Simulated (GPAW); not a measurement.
## Quasiparticle gap of LiCl (honeycomb monolayer) in GPAW

How does a plane-wave GW calculation on LiCl (honeycomb monolayer) run from the first input to the gap?

Method: LDA and many-body steps on it, plane waves, in GPAW 26.7.0.

Report form: the programs' logs are mostly left out.

## Step 1: Starting point

The cell holds 2 atoms: 1 Li and 1 Cl. Cell: a = 3.429 Å, b = 3.429 Å, c = 11.400 Å, α = 90.0°, β = 90.0°, γ = 120.0°. Vacuum lies along c.

The start is a generated structure, not a measured one.

## Step 2: Relaxation

This step: GPAW 26.7.0; DFT, LDA, plane waves, PAW.

Gaps follow bond lengths, so the structure is brought to rest first.

run.py

```python
import json
import numpy as np
from gpaw.mpi import world
from ase import Atoms
from ase.constraints import FixSymmetry
from ase.filters import FrechetCellFilter
from ase.optimize import BFGS
from gpaw import GPAW, PW, FermiDirac

atoms = Atoms(['Li', 'Cl'],
    cell=[[3.4285346793, 0.0000000000, 0.0000000000],
      [-1.7142673396, 2.9691981300, 0.0000000000],
      [0.0000000000, 0.0000000000, 11.4000000000]],
    scaled_positions=[[0.3333333333, 0.6666666667, 0.4824561404],
      [0.6666666667, 0.3333333333, 0.5175438596]],
    pbc=(True, True, False))
atoms.set_constraint(FixSymmetry(atoms))
atoms.calc = GPAW(mode=PW(700),
    xc='LDA',
    kpts={'size': (9, 9, 1), 'gamma': True},
    occupations=FermiDirac(0.02),
    convergence={'density': 1e-5},
    txt='relax.txt')
steps = []
opt = BFGS(FrechetCellFilter(atoms, mask=[1, 1, 0, 0, 0, 1]), logfile='bfgs.log')
opt.attach(lambda: steps.append([atoms.get_potential_energy(), atoms.cell[:], atoms.positions.copy(), atoms.get_forces()]))
converged = opt.run(fmax=0.03, steps=50)
res = {'converged': bool(converged), 'steps': steps, 'cell': atoms.cell[:], 'frac': atoms.get_scaled_positions()}

if world.rank == 0:
    with open('result.json', 'w') as f:
        json.dump(res, f, default=lambda x: x.tolist())
```

Run with:

```bash
> mpirun -n 4 gpaw python run.py
```

Run time: 39 s. Hardware: 4 MPI ranks of Arm Neoverse V1, shared host; peak memory 0.99 GiB; 2.6 min of CPU time.

The steps of the relaxation:

| step | energy less that of the first step (eV) | largest force (eV/Å) |
| --- | --- | --- |
| 1 | 0.0000 | 0.4578 |
| 2 | -0.1236 | 0.3145 |
| 3 | -0.3914 | 0.1569 |
| 4 | -0.4113 | 0.2500 |
| 5 | -0.4160 | 0.2782 |
| 6 | -0.4208 | 0.2859 |
| 7 | -0.4315 | 0.2657 |
| 8 | -0.4455 | 0.2020 |
| 9 | -0.4617 | 0.1081 |
| 10 | -0.4740 | 0.0306 |
| 11 | -0.4761 | 0.0067 |

The atoms that moved most (Å):

| atom | dx | dy | dz | length |
| --- | --- | --- | --- | --- |
| Li1 | 0.000 | 0.000 | 0.194 | 0.194 |
| Cl2 | 0.000 | 0.000 | -0.194 | 0.194 |

The relaxed structure:

```xyz
2
Lattice="3.8890 0.0000 0.0000 -1.9445 3.3680 0.0000 0.0000 0.0000 11.4000" Properties=species:S:1:pos:R:3
Li    0.0000    2.2453    5.6938
Cl    1.9445    1.1227    5.7062
```

## Step 3: Ground state

The ground-state density comes first.

run.py

```python
import json
import numpy as np
from gpaw.mpi import world
from ase import Atoms
from gpaw import GPAW, PW, FermiDirac

atoms = Atoms(['Li', 'Cl'],
    cell=[[3.8889737249, 0.0000000000, 0.0000000000],
      [-1.9444868624, 3.3679500404, 0.0000000000],
      [0.0000000000, 0.0000000000, 11.4000000000]],
    scaled_positions=[[0.3333333333, 0.6666666667, 0.4994565618],
      [0.6666666667, 0.3333333333, 0.5005446268]],
    pbc=(True, True, False))
calc = GPAW(mode=PW(600),
    xc='LDA',
    kpts={'size': (9, 9, 1), 'gamma': True},
    occupations=FermiDirac(0.001),
    nbands=-7,
    convergence={'density': 1e-6, 'bands': -3},
    maxiter=100,
    txt='gs.txt')
atoms.calc = calc
res = {'energy': atoms.get_potential_energy()}
kpts = calc.get_ibz_k_points()
res['kpts'] = kpts
res['eigenvalues'] = [calc.get_eigenvalues(kpt=k) for k in range(len(kpts))]
res['n_electrons'] = calc.get_number_of_electrons()
calc.write('gs.gpw')

if world.rank == 0:
    with open('result.json', 'w') as f:
        json.dump(res, f, default=lambda x: x.tolist())
```

Run with:

```bash
> mpirun -n 4 gpaw python run.py
```

Elapsed: 6.1 s, on 4 MPI ranks; peak memory 0.75 GiB; 24 s of CPU time.

This step gave:

| Quantity | Value |
| --- | --- |
| total energy | -7.610 eV |
| gap | 5.941 eV |
| k of the valence top | 0.3333, 0.3333, 0 |
| k of the conduction bottom | 0, 0, 0 |
| least direct gap | 6.095 eV |

The gap is indirect, with the least direct gap 0.15 eV higher.

## Step 4: Bands along the symmetry lines

The cheap functional maps the bands first; the places of the edges decide which points the dearer methods must see.

run.py

```python
import json
import numpy as np
from gpaw.mpi import world
from gpaw import GPAW

path = [[0.000000, 0.000000, 0.000000],
    [0.062500, 0.000000, 0.000000],
    [0.125000, 0.000000, 0.000000],
    [0.187500, 0.000000, 0.000000],
    [0.250000, 0.000000, 0.000000],
    [0.312500, 0.000000, 0.000000],
    [0.375000, 0.000000, 0.000000],
    [0.437500, 0.000000, 0.000000],
    [0.500000, 0.000000, 0.000000],
    [0.479167, 0.041667, 0.000000],
    [0.458333, 0.083333, 0.000000],
    [0.437500, 0.125000, 0.000000],
    [0.416667, 0.166667, 0.000000],
    [0.395833, 0.208333, 0.000000],
    [0.375000, 0.250000, 0.000000],
    [0.354167, 0.291667, 0.000000],
    [0.333333, 0.333333, 0.000000],
    [0.291667, 0.291667, 0.000000],
    [0.250000, 0.250000, 0.000000],
    [0.208333, 0.208333, 0.000000],
    [0.166667, 0.166667, 0.000000],
    [0.125000, 0.125000, 0.000000],
    [0.083333, 0.083333, 0.000000],
    [0.041667, 0.041667, 0.000000],
    [0.000000, 0.000000, 0.000000]]
calc = GPAW('gs.gpw').fixed_density(kpts=path,
    symmetry='off',
    nbands=14,
    convergence={'bands': 10},
    txt='bands.txt')
res = {}
kpts = calc.get_ibz_k_points()
res['kpts'] = kpts
res['eigenvalues'] = [calc.get_eigenvalues(kpt=k) for k in range(len(kpts))]
res['n_electrons'] = calc.get_number_of_electrons()

if world.rank == 0:
    with open('result.json', 'w') as f:
        json.dump(res, f, default=lambda x: x.tolist())
```

Run with:

```bash
> mpirun -n 4 gpaw python run.py
```

Run time: 9.6 s. Hardware: 4 MPI ranks; peak memory 0.82 GiB; 38 s of CPU time.

This step gave:

```yaml
gap: 5.941 eV
k_of_the_valence_top: 0.3333, 0.3333, 0
k_of_the_conduction_bottom: 0, 0, 0
least_direct_gap: 6.095 eV
```

The gap is 5.941 eV, as in the run before at this level.

The electronic bands at the labelled points (eV, zero at the top of the highest filled band; v1 is the highest filled band, c1 the lowest empty one):

| point | v4 | v3 | v2 | v1 | c1 | c2 | c3 | c4 |
| --- | --- | --- | --- | --- | --- | --- | --- | --- |
| Γ | -12.22 | -0.59 | -0.15 | -0.15 | 5.94 | 7.43 | 7.97 | 9.96 |
| halfway | -12.14 | -0.87 | -0.41 | -0.34 | 6.91 | 7.67 | 8.66 | 9.77 |
| M | -12.07 | -1.47 | -0.64 | -0.07 | 7.68 | 8.26 | 9.73 | 10.33 |
| halfway | -12.06 | -1.47 | -0.77 | -0.04 | 7.87 | 8.88 | 9.86 | 10.28 |
| K | -12.05 | -1.48 | -0.89 | 0.00 | 8.15 | 9.65 | 9.91 | 10.22 |
| halfway | -12.13 | -0.99 | -0.51 | -0.28 | 7.23 | 7.73 | 8.94 | 9.89 |
| Γ | -12.22 | -0.59 | -0.15 | -0.15 | 5.94 | 7.43 | 7.97 | 9.96 |

## Step 5: Empty states on the mesh, 9×9×1 mesh, 252 bands

The sums over transitions need many empty states on a uniform mesh; this step solves for them.

run.py

```python
import json
import numpy as np
from gpaw.mpi import world
from gpaw import GPAW

calc = GPAW('gs.gpw').fixed_density(kpts={'size': (9, 9, 1), 'gamma': True},
    nbands=294,
    convergence={'bands': 252},
    txt='nscf.txt')
calc.write('full.gpw', mode='all')
res = {}
kpts = calc.get_ibz_k_points()
res['kpts'] = kpts
res['eigenvalues'] = [calc.get_eigenvalues(kpt=k) for k in range(len(kpts))]
res['n_electrons'] = calc.get_number_of_electrons()

if world.rank == 0:
    with open('result.json', 'w') as f:
        json.dump(res, f, default=lambda x: x.tolist())
```

Run with:

```bash
> mpirun -n 4 gpaw python run.py
```

Wall time 3.3 min (4 MPI ranks); peak memory 1.4 GiB.

This step gave:

```
gap                                                           : 5.941 eV
k of the valence top                                          : 0.3333, 0.3333, 0
k of the conduction bottom                                    : 0, 0, 0
least direct gap                                              : 6.095 eV
k points computed                                             : 12
lowest point of the top converged band, above the valence top : 83.7919 eV
```

On this mesh the gap is 5.941 eV.

## Step 6: Screening and self-energy, 9×9×1 mesh, 112 bands, screening to 48 eV

G0W0 replaces the xc potential by the self-energy, built once from these orbitals. Only a window of levels is corrected, while the sums run over the empty bands that the input names.

This step: G0W0 on LDA, plane waves, PAW.

run.py

```python
import json
import numpy as np
from gpaw.mpi import world
from gpaw.response.g0w0 import G0W0

gw = G0W0('full.gpw',
    filename='gw',
    kpts=[0, 6],
    bands=(2, 6),
    ecut=48,
    nbands=112,
    truncation='2D',
    integrate_gamma='sphere',
    q0_correction=True,
    frequencies={'type': 'nonlinear', 'domega0': 0.15, 'omega2': 15.0},
    eta=0.1,
    nblocksmax=True)
gw.calculate()
res = {mode: {k: v for k, v in r.items() if k != 'sigma_eskwn'}
       for mode, r in gw.all_results.items()}

if world.rank == 0:
    with open('result.json', 'w') as f:
        json.dump(res, f, default=lambda x: x.tolist())
```

Run with:

```bash
> mpirun -n 4 gpaw python run.py
```

Elapsed: 1.9 min, on 4 MPI ranks; peak memory 1.7 GiB.

Numbers from this step:

* G0W0 gap on the points computed: 9.773 eV
* least direct G0W0 gap on the computed points: 9.783 eV
* Z at the valence top: 0.8357
* Z at the conduction bottom: 0.9191
* starting gap on the mesh: 5.941 eV
* k of the valence top: 0.3333, 0.3333, 0
* k of the conduction bottom: 0, 0, 0

The gap on the mesh goes from 5.94 eV to 9.77 eV, a correction of +3.83 eV.

Limits: finite bands, cutoff and mesh. v1 is the top filled band, c1 the lowest empty one. Levels before and after the correction, in eV, zero at the valence-band top of each column:

|  | conduction bottom | valence top |
| --- | --- | --- |
| Kohn-Sham | 5.94 | 0.00 |
| G0W0 | 9.77 | 0.00 |

|  | level | energy (eV) |
| --- | --- | --- |
| Kohn-Sham | Γ v2-v1 | -0.154 |
| Kohn-Sham | Γ c1 | 5.941 |
| Kohn-Sham | Γ c2 | 7.431 |
| Kohn-Sham | (0.333 0.333 0) v2 | -0.895 |
| Kohn-Sham | (0.333 0.333 0) v1 | 0.000 |
| Kohn-Sham | (0.333 0.333 0) c1 | 8.155 |
| Kohn-Sham | (0.333 0.333 0) c2 | 9.652 |
| G0W0 | Γ v2-v1 | -0.010 |
| G0W0 | Γ c1 | 9.773 |
| G0W0 | Γ c2 | 11.054 |
| G0W0 | (0.333 0.333 0) v2 | -0.947 |
| G0W0 | (0.333 0.333 0) v1 | 0.000 |
| G0W0 | (0.333 0.333 0) c1 | 12.587 |
| G0W0 | (0.333 0.333 0) c2 | 13.819 |

## Step 7: Where the time went

Times are wall times on 4 MPI ranks of Arm Neoverse V1, shared host, good to a factor of about two.

| step | time | share | memory (GiB) |
| --- | --- | --- | --- |
| relaxation | 39 s | 11 % | 0.99 |
| ground state | 6.1 s | 2 % | 0.75 |
| bands along the symmetry lines | 9.6 s | 3 % | 0.82 |
| empty states on the mesh | 3.3 min | 54 % | 1.4 |
| screening and self-energy | 1.9 min | 31 % | 1.7 |

## Step 8: What came out

| Property | Result |
| --- | --- |
| LDA gap | 5.94 eV, indirect |
| G0W0 gap on the mesh | 9.77 eV |
| GW settings | 9×9×1 mesh, 112 bands, screening to 48 eV, full frequency, Hilbert transform |
| known limits | not at the basis limit |

**Reading.** G0W0 moves the gap on the mesh from 5.94 eV to 9.77 eV (+3.83 eV), with Z of 0.84 and 0.92 at the edges. Only 2 of the mesh's irreducible points were corrected, so a valley elsewhere could overtake. The dearest step here is «empty states on the mesh». Bands and cutoff are finite, so the gap is not at the basis limit. The miss can reach some tenths of an eV and take either sign; the mesh is an error of its own. These stock PAW sets were not made for GW. In the G0W0 run levels were corrected at 2 k points alone, so a gap called «on the mesh» is the least over those, and an edge elsewhere would be missed.

[Paths, hosts, dates, memory and timing lines, banners, echoed tables and standing remarks are left out of the program output.]

[Logs are printed without paths, hosts, clocks, repeated set-up lines and the standing remarks that a program may print on its own settings, such as how far it seeks lower states.]

[Runs of the session that timed out or met a known fault of the program may be left out.]

[Hosts, paths, dates, database ids (printed as entryN), source tags and the programs' standing remarks are cut or masked in the printed files.]
